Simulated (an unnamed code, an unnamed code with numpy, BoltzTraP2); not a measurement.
# Carriers in Rb3SeF (invented, antiperovskite type), part 2 of 2

How do electrons and holes move in Rb3SeF (invented, antiperovskite type)? Find the band edges, their curvature and the transport coefficients against doping.

unnamed code; DFT PBEsol, scalar-relativistic, plane waves, PAW.

So far, gap on the ground-state mesh (eV): 1.59 in steps 2, 3, 6 and 7.

## 8. Boltzmann transport at constant relaxation time

The bands are interpolated by star functions and summed on a fine mesh. With rigid bands and one relaxation time τ, the Seebeck coefficient is free of τ and the conductivities scale with it.

This step: DFT PBEsol, scalar-relativistic, plane waves, PAW (unnamed code with numpy post-processing).

Numbers from this step:

```yaml
hole_density_of_states_mass_at_300_k: 4.39 m_e, all valleys
electron_density_of_states_mass_at_300_k: 0.521 m_e, all valleys; rough where light
gap_used: 1.59 eV
```

Rigid bands, constant relaxation time; rows that the mesh does not resolve are left out; x, y and z agree. Transport, by row, the first 40 of 48 rows:

| T (K) | doping (cm^-3, + holes) | mu - E_VBM (eV) | S x (uV/K) | sigma/tau x (1/(Ω m s)) | kappa_e/tau x (W/(m K s)) | S² sigma/tau x (W/(m K² s)) | R_H, B along z (cm³/C) | Lorenz number (1e-8 V²/K²) | conductivity mass (m_e) | minority/majority carriers | mean S with tau ~ 1/DOS (uV/K) |
| --- | --- | --- | --- | --- | --- | --- | --- | --- | --- | --- | --- |
| 300 | -1.00e21 | 2.204 | -18.8 | 4.02e19 | 2.92e14 | 1.42e10 | -0.00614 | 2.43 | 0.702 | 2.20e-38 | -9.1 |
| 300 | -3.00e20 | 1.895 | -33 | 1.44e19 | 1.04e14 | 1.57e10 | -0.0207 | 2.39 | 0.585 | 1.10e-32 | -14 |
| 300 | -1.00e20 | 1.739 | -66.9 | 5.38e18 | 3.62e13 | 2.41e10 | -0.0625 | 2.24 | 0.524 | 1.40e-29 | -41.5 |
| 300 | -3.00e19 | 1.649 | -133.4 | 1.66e18 | 1.01e13 | 2.95e10 | -0.208 | 2.02 | 0.51 | 1.60e-27 | -100.3 |
| 300 | -1.00e19 | 1.601 | -214.9 | 5.54e17 | 3.15e12 | 2.56e10 | -0.624 | 1.89 | 0.509 | 2.90e-26 | -176.6 |
| 300 | -3.00e18 | 1.563 | -313.8 | 1.66e17 | 9.15e11 | 1.63e10 | -2.08 | 1.84 | 0.509 | 4.20e-25 | -272.9 |
| 300 | -1.00e18 | 1.533 | -407 | 5.53e16 | 3.02e11 | 9.17e9 | -6.23 | 1.82 | 0.509 | 4.10e-24 | -365.4 |
| 300 | -1.00e17 | 1.472 | -604.8 | 5.53e15 | 3.00e10 | 2.02e9 | -62.3 | 1.81 | 0.509 | 4.20e-22 | -562.8 |
| 300 | 1.00e17 | 0.2002 | 900.2 | 2.40e15 | 1.44e10 | 1.95e9 | 23.4 | 2 | 1.17 | 4.20e-22 | 827.9 |
| 300 | 1.00e18 | 0.1407 | 701.8 | 2.40e16 | 1.44e11 | 1.18e10 | 2.34 | 2 | 1.17 | 4.20e-24 | 629.6 |
| 300 | 3.00e18 | 0.1122 | 607.2 | 7.20e16 | 4.33e11 | 2.66e10 | 0.778 | 2 | 1.17 | 4.70e-25 | 535 |
| 300 | 1.00e19 | 0.0808 | 503.7 | 2.40e17 | 1.44e12 | 6.10e10 | 0.231 | 2 | 1.17 | 4.20e-26 | 431.5 |
| 300 | 3.00e19 | 0.0516 | 409.8 | 7.23e17 | 4.34e12 | 1.21e11 | 0.0749 | 2 | 1.17 | 4.50e-27 | 337.6 |
| 300 | 1.00e20 | 0.0178 | 308.7 | 2.43e18 | 1.46e13 | 2.32e11 | 0.0204 | 2 | 1.16 | 3.70e-28 | 237.1 |
| 300 | 3.00e20 | -0.0175 | 221.4 | 7.37e18 | 4.38e13 | 3.62e11 | 0.00516 | 1.98 | 1.15 | 3.10e-29 | 153.3 |
| 300 | 1.00e21 | -0.0679 | 137 | 2.43e19 | 1.39e14 | 4.56e11 | 6.17e-4 | 1.91 | 1.16 | 1.30e-30 | 93.3 |
| 600 | -1.00e21 | 2.199 | -37.2 | 4.00e19 | 5.76e14 | 5.55e10 | -0.00617 | 2.4 | 0.704 | 2.50e-19 | -17.8 |
| 600 | -3.00e20 | 1.887 | -66.4 | 1.42e19 | 1.94e14 | 6.27e10 | -0.0208 | 2.28 | 0.595 | 3.50e-16 | -33 |
| 600 | -1.00e20 | 1.724 | -121.8 | 5.22e18 | 6.39e13 | 7.73e10 | -0.0626 | 2.04 | 0.54 | 2.40e-14 | -82.7 |
| 600 | -3.00e19 | 1.617 | -208 | 1.61e18 | 1.82e13 | 6.97e10 | -0.209 | 1.88 | 0.524 | 6.40e-13 | -165.1 |
| 600 | -1.00e19 | 1.547 | -297.3 | 5.41e17 | 5.92e12 | 4.78e10 | -0.625 | 1.82 | 0.521 | 7.50e-12 | -252.6 |
| 600 | -3.00e18 | 1.48 | -399.1 | 1.63e17 | 1.76e12 | 2.59e10 | -2.08 | 1.8 | 0.52 | 9.20e-11 | -353.7 |
| 600 | -1.00e18 | 1.421 | -493.3 | 5.42e16 | 5.84e11 | 1.32e10 | -6.25 | 1.79 | 0.52 | 8.50e-10 | -447.6 |
| 600 | -1.00e17 | 1.302 | -691.4 | 5.42e15 | 5.83e10 | 2.59e9 | -62.5 | 1.79 | 0.519 | 8.60e-8 | -645.7 |
| 600 | 1.00e17 | 0.4606 | 981.1 | 2.31e15 | 1.94e10 | 2.22e9 | 10.2 | 1.4 | 1.22 | 8.60e-8 | 946.8 |
| 600 | 1.00e18 | 0.3415 | 782.7 | 2.31e16 | 1.94e11 | 1.42e10 | 1.02 | 1.4 | 1.22 | 8.60e-10 | 748.4 |
| 600 | 3.00e18 | 0.2847 | 688 | 6.93e16 | 5.81e11 | 3.28e10 | 0.34 | 1.4 | 1.22 | 9.60e-11 | 653.8 |
| 600 | 1.00e19 | 0.2223 | 584.3 | 2.31e17 | 1.94e12 | 7.89e10 | 0.102 | 1.4 | 1.22 | 8.60e-12 | 550.3 |
| 600 | 3.00e19 | 0.165 | 489.8 | 6.93e17 | 5.80e12 | 1.66e11 | 0.0335 | 1.4 | 1.22 | 9.50e-13 | 456.3 |
| 600 | 1.00e20 | 0.1013 | 386.4 | 2.31e18 | 1.93e13 | 3.44e11 | 0.00965 | 1.39 | 1.22 | 8.30e-14 | 354.8 |
| 600 | 3.00e20 | 0.0402 | 292.8 | 6.89e18 | 5.76e13 | 5.91e11 | 0.00289 | 1.39 | 1.23 | 8.50e-15 | 266.5 |
| 600 | 1.00e21 | -0.0363 | 191.9 | 2.25e19 | 1.89e14 | 8.30e11 | 6.50e-4 | 1.4 | 1.25 | 5.80e-16 | 182.6 |
| 900 | -1.00e21 | 2.192 | -54.9 | 3.99e19 | 8.40e14 | 1.20e11 | -0.0062 | 2.34 | 0.707 | 7.30e-13 | -26.4 |
| 900 | -3.00e20 | 1.872 | -97.9 | 1.39e19 | 2.73e14 | 1.33e11 | -0.0208 | 2.18 | 0.608 | 1.50e-10 | -54.8 |
| 900 | -1.00e20 | 1.697 | -164.7 | 5.02e18 | 8.91e13 | 1.36e11 | -0.0627 | 1.97 | 0.561 | 4.30e-9 | -117.5 |
| 900 | -3.00e19 | 1.568 | -257.4 | 1.55e18 | 2.59e13 | 1.03e11 | -0.209 | 1.86 | 0.545 | 7.60e-8 | -208.3 |
| 900 | -1.00e19 | 1.472 | -348.8 | 5.21e17 | 8.54e12 | 6.34e10 | -0.627 | 1.82 | 0.541 | 7.80e-7 | -298.9 |
| 900 | -3.00e18 | 1.375 | -451.4 | 1.57e17 | 2.55e12 | 3.19e10 | -2.09 | 1.81 | 0.539 | 9.20e-6 | -401.3 |
| 900 | -1.00e18 | 1.288 | -545.7 | 5.23e16 | 8.56e11 | 1.56e10 | -6.27 | 1.82 | 0.539 | 8.40e-5 | -495.5 |
| 900 | -1.00e17 | 1.11 | -736 | 5.29e15 | 1.61e11 | 2.87e9 | -61.7 | 3.38 | 0.537 | 0.0083 | -692.7 |

Mean of the diagonal. Table of Seebeck coefficient by p-type doping:

| p-type doping (cm^-3) | 300 K (μV/K) | 600 K (μV/K) | 900 K (μV/K) |
| --- | --- | --- | --- |
| 1.0e17 | 900 | 981 | 966 |
| 1.0e18 | 702 | 783 | 811 |
| 3.0e18 | 607 | 688 | 717 |
| 1.0e19 | 504 | 584 | 613 |
| 3.0e19 | 410 | 490 | 518 |
| 1.0e20 | 309 | 386 | 415 |
| 3.0e20 | 221 | 293 | 320 |
| 1.0e21 | 137 | 192 | 215 |

The density of states has structure finer than the step of the table below, so its rows give means over 0.2 eV, whole bins alone (the curve runs from -1.5 to 3.08 eV). Peaks (eV: height): -0.62: 133.

Density of states against energy, zero at the valence-band maximum; means over each step:

energy (eV), density of states (states/eV/cell) and a bar:
```
     -1.2          0 
     -1.0          5 #####
     -0.8          8 ########
     -0.6         32 ##############################
     -0.4          5 ####
     -0.2          7 #######
      0.0          2 ##
      0.2          0 
      0.4          0 
      0.6          0 
      0.8          0 
      1.0          0 
      1.2          0 
      1.4          0 
      1.6          0 
      1.8          0 
      2.0          1 #
      2.2          1 #
      2.4          1 #
      2.6          1 #
      2.8          1 #
```

Settings: bands on 8×8×8 points, 274 star functions (5 a point), sums on 55×55×55; no shift of the gap.

The thermal density-of-states mass of electrons, 0.52 mₑ, agrees with 0.47 mₑ from the curvature and the valley count.

## 9. The same bands in BoltzTraP2

A public code on the same bands checks the own sums.

This step: DFT PBEsol, scalar-relativistic, plane waves, PAW; rigid bands, constant relaxation time (BoltzTraP2 26.3.1).

Run with:

```bash
$ btp2 -vv -n 4 interpolate -m 5 -e -0.1 -E 0.1 boltztrap.boltztrap
$ btp2 -vv -n 4 integrate interpolation.bt2 250:800:250
```

It took 3.3 s on 4 threads of Arm Neoverse V2, shared host; peak memory 0.77 GiB.

Resolved: 1.6 or more steps of the interpolation mesh to the thermal or Fermi wavevector, and some 400 points in the thermal shell; interpolated between the rows of .condtens and .halltens to the stated doping; x, y and z agree. Transport, by row:

| T (K) | doping (cm^-3, + holes) | mu - E_VBM (eV) | S x (uV/K) | sigma/tau x (1/(Ω m s)) | kappa_e/tau x (W/(m K s)) | R_H xyz, B along z (cm³/C) | resolved by the mesh |
| --- | --- | --- | --- | --- | --- | --- | --- |
| 250 | -1.00e21 | 2.204 | -19.8 | 4.14e19 | 2.31e14 | -0.00597 | yes |
| 250 | -3.00e20 | 1.899 | -26.6 | 1.49e19 | 8.64e13 | -0.0202 | no |
| 250 | -1.00e20 | 1.739 | -44.3 | 5.11e18 | 3.13e13 | -0.0663 | no |
| 250 | -3.00e19 | 1.653 | -120.6 | 1.73e18 | 8.37e12 | -0.2 | no |
| 250 | -1.00e19 | 1.608 | -204.1 | 5.28e17 | 2.66e12 | -0.655 | no |
| 250 | -1.00e18 | 1.547 | -385.7 | 5.00e16 | 2.72e11 | -6.87 | no |
| 250 | 1.00e18 | 0.1109 | 679.1 | 2.36e16 | 1.23e11 | 2.56 | yes |
| 250 | 1.00e19 | 0.0608 | 481.1 | 2.37e17 | 1.23e12 | 0.253 | yes |
| 250 | 3.00e19 | 0.0362 | 387.2 | 7.15e17 | 3.73e12 | 0.082 | yes |
| 250 | 1.00e20 | 0.0071 | 286.6 | 2.43e18 | 1.27e13 | 0.0223 | yes |
| 250 | 3.00e20 | -0.0246 | 201.3 | 7.50e18 | 3.87e13 | 0.0057 | no |
| 250 | 1.00e21 | -0.0713 | 121.3 | 2.50e19 | 1.25e14 | 6.97e-4 | no |
| 500 | -1.00e21 | 2.201 | -30 | 4.00e19 | 4.81e14 | -0.00618 | yes |
| 500 | -3.00e20 | 1.893 | -56.6 | 1.44e19 | 1.65e14 | -0.0205 | yes |
| 500 | -1.00e20 | 1.731 | -102.9 | 5.16e18 | 5.65e13 | -0.064 | no |
| 500 | -3.00e19 | 1.63 | -185.5 | 1.64e18 | 1.51e13 | -0.208 | yes |
| 500 | -1.00e19 | 1.568 | -275.7 | 5.42e17 | 4.83e12 | -0.63 | yes |
| 500 | -1.00e18 | 1.461 | -471.8 | 5.37e16 | 4.74e11 | -6.37 | yes |
| 500 | 1.00e18 | 0.272 | 765.7 | 2.37e16 | 1.81e11 | 1.13 | yes |
| 500 | 1.00e19 | 0.1725 | 567.4 | 2.37e17 | 1.82e12 | 0.113 | yes |
| 500 | 3.00e19 | 0.1247 | 472.9 | 7.12e17 | 5.44e12 | 0.037 | yes |
| 500 | 1.00e20 | 0.0712 | 369.8 | 2.37e18 | 1.81e13 | 0.0106 | yes |
| 500 | 3.00e20 | 0.0192 | 276.9 | 7.10e18 | 5.40e13 | 0.00308 | yes |
| 500 | 1.00e21 | -0.0478 | 178.1 | 2.32e19 | 1.77e14 | 6.15e-4 | yes |
| 750 | -1.00e21 | 2.196 | -45.4 | 3.99e19 | 7.14e14 | -0.0062 | yes |
| 750 | -3.00e20 | 1.882 | -83.8 | 1.41e19 | 2.34e14 | -0.0206 | yes |
| 750 | -1.00e20 | 1.713 | -144.4 | 5.07e18 | 7.80e13 | -0.0633 | yes |
| 750 | -3.00e19 | 1.595 | -233.5 | 1.58e18 | 2.22e13 | -0.21 | yes |
| 750 | -1.00e19 | 1.512 | -324.6 | 5.28e17 | 7.21e12 | -0.631 | yes |
| 750 | -1.00e18 | 1.357 | -521.5 | 5.28e16 | 7.11e11 | -6.32 | yes |
| 750 | 1.00e18 | 0.4498 | 799.7 | 2.24e16 | 2.00e11 | 0.866 | yes |
| 750 | 1.00e19 | 0.3008 | 601.3 | 2.24e17 | 2.00e12 | 0.0864 | yes |
| 750 | 3.00e19 | 0.2294 | 506.7 | 6.71e17 | 6.01e12 | 0.0286 | yes |
| 750 | 1.00e20 | 0.1502 | 403 | 2.23e18 | 2.00e13 | 0.00842 | yes |
| 750 | 3.00e20 | 0.0753 | 308.6 | 6.67e18 | 5.99e13 | 0.00267 | yes |
| 750 | 1.00e21 | -0.0162 | 205.2 | 2.18e19 | 1.99e14 | 7.09e-4 | yes |

## 10. Results

| Quantity | Value |
| --- | --- |
| gap | 1.590 eV, direct |
| valence-band maximum | Γ |
| conduction-band minimum | Γ |
| electron masses (mₑ) | 0.47, 0.47, 0.47 |
| hole masses along [100], from the top branch down (mₑ) | 4.06, 4.06, 0.335 |
| hole masses along [111], from the top branch down (mₑ) | 0.959, 0.959, 0.722 |
| Seebeck coefficient at 300 K, n-type 1e19 cm⁻³ (x, y, z) | -215, -215, -215 µV/K |
| Seebeck coefficient at 300 K, p-type 1e19 cm⁻³ (x, y, z) | 504, 504, 504 µV/K |

What this shows: Rb3SeF (invented, antiperovskite type) has a direct gap of 1.59 eV at this level, from Γ to Γ, with conductivity masses of 0.47 mₑ (from the curvature) for electrons and 1.2 mₑ (thermal average) for holes. The conduction valley is nearly isotropic. The valence top is 3-fold degenerate, so holes have several branches whose masses depend on direction. Spin–orbit coupling, left out here, would split a branch off, which lowers the hole density of states and the p-type Seebeck coefficient. At 1e20 cm⁻³ and 300 K the power factor over τ is larger for holes, by a factor of 9.6; equal relaxation times are assumed, which favours heavy bands. Between 1e17 and 1e18 cm⁻³ the Seebeck coefficient of holes falls by 198 µV/K, the (k/e) ln 10 = 198 µV/K a decade of a non-degenerate gas. Semilocal functionals usually give gaps that are too small, and light masses that are too light along with them. Spin–orbit coupling is left out, which can shift and split bands of the heavier elements. The structure was built on a prototype and is not known to exist; its stability against other structures was not tested. A zone-centre mode is imaginary: this structure is unstable and would distort. Heavy hole masses rest on level differences of a few meV, which the changing plane-wave count disturbs at this cutoff; they can be off by a quarter.

[Launcher and loader lines and one remark on files are left out of these logs.]

[Logs are printed without paths, hosts, clocks, repeated set-up lines and the standing remarks that a program may print on its own settings, such as how far it seeks lower states.]

[Hosts, paths, dates, database ids (printed as entryN), source tags and the programs' standing remarks are cut or masked in the printed files.]
